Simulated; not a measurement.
# From PBEsol to G0W0: PtSSe/PtSSe (1T bilayer), part 2 of 2

How far does one-shot GW move the PBEsol gap of PtSSe/PtSSe (1T bilayer)?

PBEsol, then G0W0 on it, plane waves, PAW. Known limits of the many-body steps: finite bands, screening cutoff and k mesh; no spin-orbit coupling in G0W0; no spin polarisation.

So far. Step 2 (Relaxation): The program's warnings for this run: xc potential rough in thin density. Step 3 (Bands along the symmetry lines): Over mesh and path the gap is 0.792 eV, from k = (0.100, 0.100, 0.000) to k = (0.250, 0.000, 0.000). The least direct gap found is 1.012 eV, at k = (0.200, 0.000, 0.000). On the 6×6×1 mesh alone the same run gives 0.992 eV, so that mesh misses an edge of PBEsol: 0.992 − 0.792 = +0.200 eV. The program's warnings for this run: xc potential rough in thin density.

## 4. One-shot GW

G0W0 replaces the xc potential by a self-energy built once from the orbitals of the start. Levels are corrected in the window of bands that the input names, at points of the mesh.

This step: G0W0 on PBEsol, plane waves, PAW; PAW set soft_1.

Contents of input.yaml:

```yaml
crystal:
  lattice:
    - [3.5881508399, 0.0, 0.0]
    - [-1.7940754199, 3.10742978, 0.0]
    - [0.0, 0.0, 40.0]
  atoms:
    - { symbol: Pt, position: [0.0, 0.0, 0.4286556576] }
    - { symbol: S, position: [0.3333333333, 0.6666666667, 0.4586162139] }
    - { symbol: Se, position: [0.6666666667, 0.3333333333, 0.3951504528] }
    - { symbol: Pt, position: [0.6666666667, 0.3333333333, 0.5713443424] }
    - { symbol: S, position: [0.3333333333, 0.6666666667, 0.5413837861] }
    - { symbol: Se, position: [0.0, 0.0, 0.6048495472] }
  periodic: [true, true, false]
kpoints:
  mp_grid: { grid: [6, 6, 1] }
hamiltonian:
  xc: pbesol
  pseudopotentials: { kind: paw, paw: { folder: soft_1 }, xc_functional: pbe }
scf:
  occupations: { method: fixed }
  convergence: { dr2_threshold: 1.0e-10 }
gw:
  n_empty_bands: 657
  ecut_chi: 75.0
  qp_bands: [v2, c2]
  qp_kpoints: band_edges
  screening: { model: contour_deformation }
```

Command:

```
$ dft run input.yaml --threads 8 --pin off --max-ram 17510MiB --backend cpu --events-out ev --progress --plain --runs-dir out
```

Numbers of over 12 decimals in the logs are rounded to 6 here.

The log of the run:

```text
[...]
Crystal: 6 atoms, lattice volume = 445.997 Å³
Basis set: ecut = 420 eV, 8575 PW (Γ)
Bands: 48, of which v1, the nominal top of the filled ones, is band 40 counted from 1 (39 counted from 0)
Symmetry: 12 space group operations
[...]
k-points: 7 of 36
[...]
SCF iter   1: F=—  HF=-37393.372541 eV  |F-HF|=—  |Δ(HF+E_count)|=         —  Δρ=4.61e-2  dr2=1.10e1  ethr=3.10e-3  ⟨swp⟩=7.4  Hψ=1485  notcnv=0  defer=37
[...]
SCF iter  14: F=-37391.158935 eV  HF=-37391.158935 eV  |F-HF|=4.66e-10  |Δ(HF+E_count)|=  1.38e-10  Δρ=3.84e-8  dr2=2.42e-11  ethr=1.00e-12  ⟨swp⟩=22.4  Hψ=1942  notcnv=0
SCF 1 converged in 14 iterations: F = -37391.158935 eV  dr2 = 2.42e-11
[...]
G₀W₀ screening: q 1/7
[... further progress lines ...]
SCF converged after 14 iterations
Free energy (F): -37391.158935 eV
[...]
Internal energy: -37391.158935 eV  (E = F + TS)
E sigma→0 (E₀):  -37391.158935 eV
Fermi energy:    -5.074489 eV
[...]
--- Band table (eV; the first three rows and the last of 7) ---
  k-point 0: bands = [... 36 lower, -5.8008, -5.7193, -5.7193, -5.5889, -2.4890, -2.4890, -2.3725, -2.3725, ... 4 higher]
  k-point 1: bands = [... 36 lower, -5.9250, -5.8030, -5.7279, -5.0745, -3.8902, -3.6824, -2.8565, -2.7404, ... 4 higher]
  k-point 2: bands = [... 36 lower, -6.5453, -6.4864, -6.4387, -5.8944, -3.8209, -3.4044, -2.9204, -2.7881, ... 4 higher]
  k-point 6: bands = [... 36 lower, -6.6778, -6.6778, -6.6502, -6.1308, -4.0823, -3.7738, -3.4372, -3.4372, ... 4 higher]
  ° read free of the cell's end (the report's vacuum.weakly_bound_levels)
--- G₀W₀: contour deformation, 7 samples at zero and on the imaginary axis and 1 off it, 36 q-points, 657 empty bands' worth ---
  eigenvalues of the whole cell's RPA ε∞ on this k-mesh (on a slab, of 1 + 4πα/V) = 1.2392, 5.6311, 5.6311; static W/v taken at q = 0 is 0.348915
  bands read: the sum over 697 bands ends inside a degenerate multiplet in 1 slot, whose members it reads at an even weight; the widest, k=0: bands 697 to 698 (counted from 1) at 1/2 each
  gw.qp_kpoints: band_edges: 6 of 7 stored k-points solved, in 1 pass; an edge of the gap read off the rows below is read off those points alone
    valence top: of the k-points left out ik 3 came nearest to being solved in a further pass, in band 40 (counted from 1, as in the quasiparticle table): it holds the edge there only if its correction is more favourable than any solved in that band by at least 1.671 eV; those differ by 0.028 eV
    conduction bottom: of the k-points left out ik 3 came nearest to being solved in a further pass, in band 41 (counted from 1, as in the quasiparticle table): it holds the edge there only if its correction is more favourable than any solved in that band by at least 1.008 eV; those differ by 0.044 eV
    ik  band        ε_KS         Σx   Σc(E_QP)       V_xc       Z   E_QP_lin       E_QP  E_QP is
     0    39     -5.7193   -18.1509     1.4667   -16.4989  0.7147    -5.9060    -5.9047  root
     0    40     -5.5889   -18.9174     1.8615   -16.8883  0.6999    -5.7577    -5.7565  root
     0    41     -2.4890   -16.8192    -3.2384   -20.6213  0.6839    -1.9047    -1.9253  root
     0    42     -2.4890   -16.8192    -3.2384   -20.6213  0.6839    -1.9047    -1.9253  root
     1    39     -5.7279   -20.0342     1.8671   -17.9795  0.7157    -5.9169    -5.9155  root
     1    40     -5.0745   -20.3705     1.8294   -18.3820  0.7117    -5.2345    -5.2336  root
     1    41     -3.8902   -16.0650    -2.6892   -19.2735  0.7267    -3.3597    -3.3709  root
     1    42     -3.6824   -16.2816    -2.8339   -19.6688  0.7206    -3.1142    -3.1291  root
     2    39     -6.4387   -21.9012     2.8188   -18.8413  0.6910    -6.6832    -6.6798  root
     2    40     -5.8944   -21.4207     2.3145   -18.9234  0.7016    -6.0786    -6.0772  root
     2    41     -3.8209   -16.6295    -2.8631   -20.0295  0.7228    -3.2717    -3.2841  root
     2    42     -3.4044   -16.4693    -2.9622   -19.9645  0.7083    -2.8526    -2.8715  root
     4    39     -5.8910   -20.8245     2.2699   -18.3277  0.7059    -6.1204    -6.1179  root
     4    40     -5.2873   -20.6666     1.9453   -18.5522  0.7128    -5.4574    -5.4564  root
     4    41     -3.8300   -15.4088    -2.9282   -18.8758  0.7221    -3.2784    -3.2912  root
     4    42     -3.8190   -15.2756    -2.9716   -18.7701  0.7231    -3.2841    -3.2961  root
     5    39     -6.3445   -23.2291     2.9373   -20.0700  0.6994    -6.5689    -6.5663  root
     5    40     -5.9892   -22.7865     2.6478   -19.9514  0.7024    -6.1779    -6.1765  root
     5    41     -3.8277   -15.9247    -2.9136   -19.3662  0.7200    -3.2874    -3.2998  root
     5    42     -3.6413   -15.7761    -3.0117   -19.3262  0.7147    -3.0883    -3.1030  root
     6    39     -6.6502   -26.0274     3.7354   -22.0841  0.6844    -6.8611    -6.8581  root
     6    40     -6.1308   -25.1331     3.2026   -21.7567  0.6984    -6.3063    -6.3047  root
     6    41     -4.0823   -16.3550    -2.9855   -19.8939  0.7204    -3.5157    -3.5290  root
     6    42     -3.7738   -15.5172    -3.0864   -19.1401  0.7118    -3.2223    -3.2373  root
```

The job ended after 5.1 min (8 threads of Arm Neoverse V1, shared host; peak memory 8.9 GiB; 39 min of CPU time).

This step gave:

- bands summed: 697
- plane waves in the screening matrix: 711
- q-points in the mesh: 36
- G0W0 gap over the corrected points: 1.705 eV
- k of the valence top: 0, 0.1667, 0
- k of the conduction bottom: 0.3333, 0.3333, 0
- starting gap on the mesh: 0.9921 eV
- Z at the valence top: 0.7117
- Z at the conduction bottom: 0.7204
- least direct G0W0 gap over the corrected points: 1.863 eV

Over 6 of 7 irreducible mesh points the G0W0 gap is 1.705 eV, from k = (0.000, 0.167, 0.000) to k = (0.333, 0.333, 0.000). The PBEsol gap of this run on the mesh is 0.992 eV. The two states that bound the G0W0 gap lie that far apart at the start, so the correction of the gap is 1.705 − 0.992 = +0.713 eV.

Labels follow the order of the start: v1 is the top filled band, c1 the lowest empty one; levels that stay degenerate share a row, the window can cut a multiplet, doubted levels are not marked in this list, bands outside the window were not corrected, and the list may be a part of the corrected levels. Levels before and after the correction, in eV, zero at the valence-band top of each column:

```
           conduction bottom  valence top
Kohn-Sham               0.99         0.00
     G0W0               1.70         0.00
```

```
                        level  occupation  energy (eV)
Kohn-Sham      (0 0.167 0) v2           2       -0.653
Kohn-Sham      (0 0.167 0) v1           2        0.000
Kohn-Sham      (0 0.167 0) c1           0        1.184
Kohn-Sham      (0 0.167 0) c2           0        1.392
Kohn-Sham  (0.333 0.333 0) v2           2       -1.576
Kohn-Sham  (0.333 0.333 0) v1           2       -1.056
Kohn-Sham  (0.333 0.333 0) c1           0        0.992
Kohn-Sham  (0.333 0.333 0) c2           0        1.301
     G0W0      (0 0.167 0) v2           2       -0.682
     G0W0      (0 0.167 0) v1           2        0.000
     G0W0      (0 0.167 0) c1           0        1.863
     G0W0      (0 0.167 0) c2           0        2.105
     G0W0  (0.333 0.333 0) v2           2       -1.624
     G0W0  (0.333 0.333 0) v1           2       -1.071
     G0W0  (0.333 0.333 0) c1           0        1.705
     G0W0  (0.333 0.333 0) c2           0        1.996
```

The parts of the quasiparticle energy for the two states that bound the G0W0 gap, in eV on the run's own scale (QP = start + Σx + Σc − Vxc, with Σc at the quasiparticle energy):

```
             edge                      k  band   start       Σx      Σc      Vxc      Z      QP
      valence top  (0.000, 0.167, 0.000)    40  −5.074  −20.370   1.829  −18.382  0.712  −5.234
conduction bottom  (0.333, 0.333, 0.000)    41  −4.082  −16.355  −2.986  −19.894  0.720  −3.529
```

## 5. Spin-orbit coupling

This run has two-component orbitals with spin-orbit coupling.

This step: DFT, PBEsol with spin-orbit coupling, plane waves, PAW; PAW set soft_1.

input.yaml, as its differences from that of step 4:

```diff
@@ -15,13 +15,23 @@
   mp_grid: { grid: [6, 6, 1] }
+  band_path:
+    path:
+      - [0.0, 0.0, 0.0]
+      - [0.5, 0.0, 0.0]
+      - [0.3333333333, 0.3333333333, 0.0]
+      - [0.1, 0.1, 0.0]
+      - [0.25, 0.0, 0.0]
+      - [0.2, 0.0, 0.0]
+    npoints: 1
 hamiltonian:
   xc: pbesol
-  pseudopotentials: { kind: paw, paw: { folder: soft_1 }, xc_functional: pbe }
+  pseudopotentials: { kind: paw_fr, paw: { folder: soft_1 }, xc_functional: pbe }
 scf:
-  occupations: { method: fixed }
-  convergence: { dr2_threshold: 1.0e-10 }
-gw:
-  n_empty_bands: 657
-  ecut_chi: 75.0
-  qp_bands: [v2, c2]
-  qp_kpoints: band_edges
-  screening: { model: contour_deformation }
+  occupations: { method: fermi_dirac, width: 0.02 }
+  n_extra_bands: 12
+magnetization:
+  noncollinear: true
+  spin_orbit: true
+output:
+  eigenvalues: true
+  forces: true
+  stress: true
```

The log of the run:

```text
[...]
non-collinear run that drives no moment, with spin-orbit: no starting moment large enough to seed its density (crystal.atoms[].spin), no starting occupations that ask for one, no magnetisation constraint and no magnetic field, so the semilocal B_xc is pinned to zero
Crystal: 6 atoms, lattice volume = 445.997 Å³
Basis set: ecut = 420 eV, 8575 PW (Γ), exchange–correlation on 48×48×540 points (8 copies of the dense FFT grid, shifted against one another)
Bands: 92, of which v1, the nominal top of the filled ones, is band 80 counted from 1 (79 counted from 0)
Symmetry: 12 space group operations + 12 with time reversal
[...]
k-points: 7 of 36
Projection manifold: j_resolved (fully-relativistic pseudo-atomic orbitals)
[...]
SCF iter   1: F=—  HF=-37461.960259 eV  |F-HF|=—  |Δ(HF+E_count)|=         —  Δρ=4.79e-2  dr2=1.24e1  dr2_m=0.00e0 (ungated)  ethr=3.10e-3  |M|=0.00e0 ∫|m|=0.00e0 μB  |m|>n=0.0e0 m-floor=0.0e0 τ_xc=0.0e0  β_m=0.30  ⟨swp⟩=19.0  Hψ=2617  notcnv=0
[...]
spin=Noncollinear: Resta preconditioning applied to the charge; magnetization (m_x, m_y, m_z) channels mix plain (no charge-response kernel on spin).
SCF iter   2: F=—  HF=-37459.631253 eV  |F-HF|=—  |Δ(HF+E_count)|=    2.33e0  Δρ=1.72e-2  dr2=5.40e-1  dr2_m=0.00e0 (ungated)  ethr=3.10e-3  |M|=0.00e0 ∫|m|=0.00e0 μB  |m|>n=0.0e0 m-floor=0.0e0 τ_xc=0.0e0  β_m=0.32  ⟨swp⟩=4.0  Hψ=753  notcnv=0  defer=28
[...]
SCF iter  11: F=-37459.491451 eV  HF=-37459.491451 eV  |F-HF|=4.31e-9  |Δ(HF+E_count)|=   9.76e-9  Δρ=1.41e-6  dr2=1.16e-8  dr2_m=0.00e0 (ungated)  ethr=1.25e-10  |M|=0.00e0 ∫|m|=0.00e0 μB  |m|>n=0.0e0 m-floor=0.0e0 τ_xc=0.0e0  ⟨swp⟩=21.4  Hψ=1848  notcnv=0
SCF 1 converged in 11 iterations: F = -37459.491451 eV  dr2 = 1.16e-8
[...]
SCF converged after 11 iterations
Magnetization: |M| = 0.0000 μB,  M = (+0.0000, +0.0000, +0.0000) μB
Absolute magnetization: 0.0000 μB (∫|m|)
  site 0: m = (+0.0000, +0.0000, +0.0000) μB, |m| = 0.0000 μB  (R = 0.99 Å)
  site 1: m = (+0.0000, +0.0000, +0.0000) μB, |m| = 0.0000 μB  (R = 0.99 Å)
  site 2: m = (+0.0000, +0.0000, +0.0000) μB, |m| = 0.0000 μB  (R = 1.02 Å)
  site 3: m = (+0.0000, +0.0000, +0.0000) μB, |m| = 0.0000 μB  (R = 0.99 Å)
  site 4: m = (+0.0000, +0.0000, +0.0000) μB, |m| = 0.0000 μB  (R = 0.99 Å)
  site 5: m = (+0.0000, +0.0000, +0.0000) μB, |m| = 0.0000 μB  (R = 1.02 Å)
Free energy (F): -37459.491451 eV
[...]
Internal energy: -37459.491451 eV  (E = F + TS)
E sigma→0 (E₀):  -37459.491451 eV
Fermi energy:    -4.548926 eV
[...]
--- Forces (eV/Å), atoms counted from 1 ---
  atom   1  Pt     0.00000000     0.00000000    -0.07275564
  atom   2  S      0.00000000     0.00000000    -0.02924966
  atom   3  Se    -0.00000000     0.00000000    -0.08000041
  atom   4  Pt    -0.00000000    -0.00000000     0.07275564
  atom   5  S     -0.00000000    -0.00000000     0.02924966
  atom   6  Se     0.00000000    -0.00000000     0.08000041
  max |Σ_I F_I| component: 1.39e-17 eV/Å
--- 2D stress c σ (N/m, compression-positive) ---
        2.441437      -0.000000       0.000000
       -0.000000       2.441437       0.000000
        0.000000       0.000000       0.000000
  P = ½ c Tr σ = 2.4414 N/m
--- Band table (eV; the first three rows and the last of 7) ---
  k-point 0: bands = [... 76 lower, -5.5734, -5.5734, -5.5724, -5.5724, -2.5532, -2.5532, -2.4461, -2.4461, ... 8 higher]
  k-point 1: bands = [... 76 lower, -5.6547, -5.6547, -5.0635, -5.0635, -3.8769, -3.8769, -3.6759, -3.6759, ... 8 higher]
  k-point 2: bands = [... 76 lower, -6.2508, -6.2508, -5.8278, -5.8278, -3.7957, -3.7957, -3.3937, -3.3937, ... 8 higher]
  k-point 6: bands = [... 76 lower, -6.5845, -6.5845, -6.0993, -6.0993, -4.0563, -4.0563, -3.7695, -3.7695, ... 8 higher]
```

It took 24 s on 8 threads; peak memory 3.3 GiB.

Numbers from this step:

- gap: 0.8165 eV
- valence top at: k = (0.100, 0.100, 0.000)
- conduction bottom at: k = (0.250, 0.000, 0.000)
- least direct gap: 1.012 eV
- cell height: 40 Å
- thickness between outer atoms: 8.388 Å
- ionisation potential (top face): 5.033 eV
- electron affinity (top face): 4.216 eV

Over mesh and listed points the gap is 0.817 eV, from k = (0.100, 0.100, 0.000) to k = (0.250, 0.000, 0.000). The least direct gap found is 1.012 eV, at k = (0.200, 0.000, 0.000). On the 6×6×1 mesh alone the same run gives 1.007 eV, so that mesh misses an edge of PBEsol+SOC: 1.007 − 0.817 = +0.190 eV. PBEsol+SOC against PBEsol: 0.817 − 0.792 = +0.025 eV, with the same mesh, set of files (read in its fully relativistic form for the spin-orbit run) and cutoff, and both edges at the same k points. The spin-orbit run sees mesh and listed points alone, so its gap is an upper bound: the coupling can move an edge off these points, and the change over the zone, its sign included where it is small, is not known.

## 6. The runs together

Each gap is the least one over the points named; times are wall times on shared hosts, not benchmarks. A G0W0 time includes the run's own self-consistent start. Runs with listed points see these and the mesh alone, so an edge that moves elsewhere is missed. Rows marked * are further runs, not shown as steps, whose inputs differ from the G0W0 step on the same start in the columns given; solver thresholds can differ too.

```
       level   mesh       files, cutoff  bands summed, screening                          points  gap (eV)            valence top      conduction bottom  least direct gap (eV)     time
      PBEsol  6×6×1  soft_1 PAW, 420 eV                        -                   mesh and path     0.792  (0.100, 0.100, 0.000)  (0.250, 0.000, 0.000)                  1.012    4.7 s
  PBEsol+SOC  6×6×1  soft_1 PAW, 420 eV                        -          mesh and listed points     0.817  (0.100, 0.100, 0.000)  (0.250, 0.000, 0.000)                  1.012     24 s
G0W0@PBEsol*  6×6×1  soft_1 PAW, 420 eV               305, 41 eV  6 of 7 irreducible mesh points     1.635  (0.000, 0.167, 0.000)  (0.333, 0.333, 0.000)                  1.795     63 s
 G0W0@PBEsol  6×6×1  soft_1 PAW, 420 eV               697, 75 eV  6 of 7 irreducible mesh points     1.705  (0.000, 0.167, 0.000)  (0.333, 0.333, 0.000)                  1.863  5.1 min
```

## 7. Summary of results

```
PBEsol gap over mesh and path                       : 0.792 eV, from k = (0.100, 0.100, 0.000) to k = (0.250, 0.000, 0.000)
G0W0@PBEsol gap over 6 of 7 irreducible mesh points : 1.705 eV, from k = (0.000, 0.167, 0.000) to k = (0.333, 0.333, 0.000)
PBEsol+SOC gap over mesh and listed points          : 0.817 eV
GW settings                                         : 6×6×1 mesh, 657 empty bands, screening to 75 eV, PAW set soft_1 files
known limits                                        : finite bands, screening cutoff and k mesh; no spin-orbit coupling in G0W0; no spin polarisation
```

**Reading.** Over 6 of 7 irreducible mesh points the G0W0 gap is 1.705 eV, from k = (0.000, 0.167, 0.000) to k = (0.333, 0.333, 0.000). The PBEsol gap of this run on the mesh is 0.992 eV. The two states that bound the G0W0 gap lie that far apart at the start, so the correction of the gap is 1.705 − 0.992 = +0.713 eV. The valence state moves by −5.234 − (−5.074) = −0.160 eV and the conduction state by −3.529 − (−4.082) = +0.553 eV, on the run's own scale; with 305 bands the edge states move by +0.151 and +0.794 eV, so the split between the edges depends on the bands and cutoff. Over mesh and path, PBEsol puts the valence top at k = (0.100, 0.100, 0.000) and conduction bottom at k = (0.250, 0.000, 0.000), where no G0W0 correction was computed. The G0W0 gap over the whole zone is therefore not known from this run; at its settings it can only be equal to or under the 1.705 eV found, and no correction is carried over from another point. For the start itself the gap is 0.792 eV over mesh and path and 0.992 eV on the mesh of the G0W0 run. From 305 bands and 41 eV to 697 bands and 75 eV the gap moves by 1.705 − 1.635 = +0.070 eV; bands and screening cutoff rise together, so their parts are not told apart. Two runs can't test a law of convergence, so the limit is not known. PBEsol+SOC against PBEsol: 0.817 − 0.792 = +0.025 eV, with the same mesh, set of files (read in its fully relativistic form for the spin-orbit run) and cutoff, and both edges at the same k points. The spin-orbit run sees mesh and listed points alone, so its gap is an upper bound: the coupling can move an edge off these points, and the change over the zone, its sign included where it is small, is not known. What spin-orbit coupling does to the G0W0 levels was not computed, so no sum with the G0W0 gap is formed. The G0W0 runs are scalar-relativistic. The runs have no spin polarisation, and the cell holds Pt; whether a magnetic state lies lower is not shown here. Where d states form a band edge, one-shot GW is known to depend on its start; the orbital character of the edges was not analysed here. No pair of G0W0 runs that differ in the mesh alone is shown (6×6×1 is a supercell whose nearest images lie 22 Å apart), so the error from the mesh is not known here. G0W0 is shown with one set of atomic data (soft_1 PAW), so the error from the files is not known here.

[Paths, hosts, dates, memory and timing lines, banners, echoed tables and standing remarks are left out of the program output.]

[Logs are printed without paths, hosts, clocks, repeated set-up lines and the standing remarks that a program may print on its own settings, such as how far it seeks lower states.]

[Runs of the session that timed out or met a known fault of the program may be left out.]

[Cells called generated may have been cut or substituted from an entry of the Crystallography Open Database or the Materials Project.]

[Hosts, paths, dates, database ids (printed as entryN), source tags and the programs' standing remarks are cut or masked in the printed files.]
